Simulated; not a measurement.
G0W0 rungs for HfSeS (2H monolayer (Janus)).

The cell holds 3 atoms: 1 Hf, 1 S and 1 Se. Its edges and angles: a = 3.612 Å, b = 3.612 Å, c = 29.700 Å, α = 90.0°, β = 90.0°, γ = 120.0°. Vacuum lies along c.

```xyz
3
Lattice="3.6118 0.0000 0.0000 -1.8059 3.1279 0.0000 0.0000 0.0000 29.7000" Properties=species:S:1:pos:R:3
Hf    0.0000    2.0853   14.9664
S     1.8059    1.0426   16.4706
Se    1.8059    1.0426   13.2294
```

The structure was relaxed with PBE. The runs that relaxed it are not among those shown. Spin-orbit coupling is left out unless a run names it. PAW set soft_2, made with PBE.

Runs so far (start PBE, default PAW files, 6×6×1 mesh). Times are wall times on 8 threads of Arm Neoverse V1, shared host, good to a factor of about two.

| bands summed | cutoff (eV) | gap on the mesh (eV) | time |
| --- | --- | --- | --- |
| 97 | 21 | 1.782 | 13 s |
| 231 | 42 | 1.802 | 39 s |
| 470 | 70 | 1.895 | 2.7 min |

**Question.** What should the next rung give, with 843 bands and screening to 105 eV, and where is the limit?

The error falls about as one over the bands when the cutoff rises with them. A line through the two highest rungs given predicts 1.935 eV; the run gave 1.971 eV, a miss of 0.036 eV, so the law fails here: the steps don't follow it yet. The two highest rungs put the limit near 2.066 eV, the pair below near 1.985 eV; neither can be trusted until a further rung is run.

Gaps are over the mesh's points; an edge off the mesh would be missed. Limits: not at the basis limit; coarse mesh for a sheet; no spin-orbit coupling.

[Paths, hosts, dates, memory and timing lines, banners, echoed tables and standing remarks are left out of the program output.]

[Logs are printed without paths, hosts, clocks, repeated set-up lines and the standing remarks that a program may print on its own settings, such as how far it seeks lower states.]

[Runs of the session that timed out or met a known fault of the program may be left out.]

[Cells called generated may have been cut or substituted from an entry of the Crystallography Open Database or the Materials Project.]

[Hosts, paths, dates, database ids (printed as entryN), source tags and the programs' standing remarks are cut or masked in the printed files.]
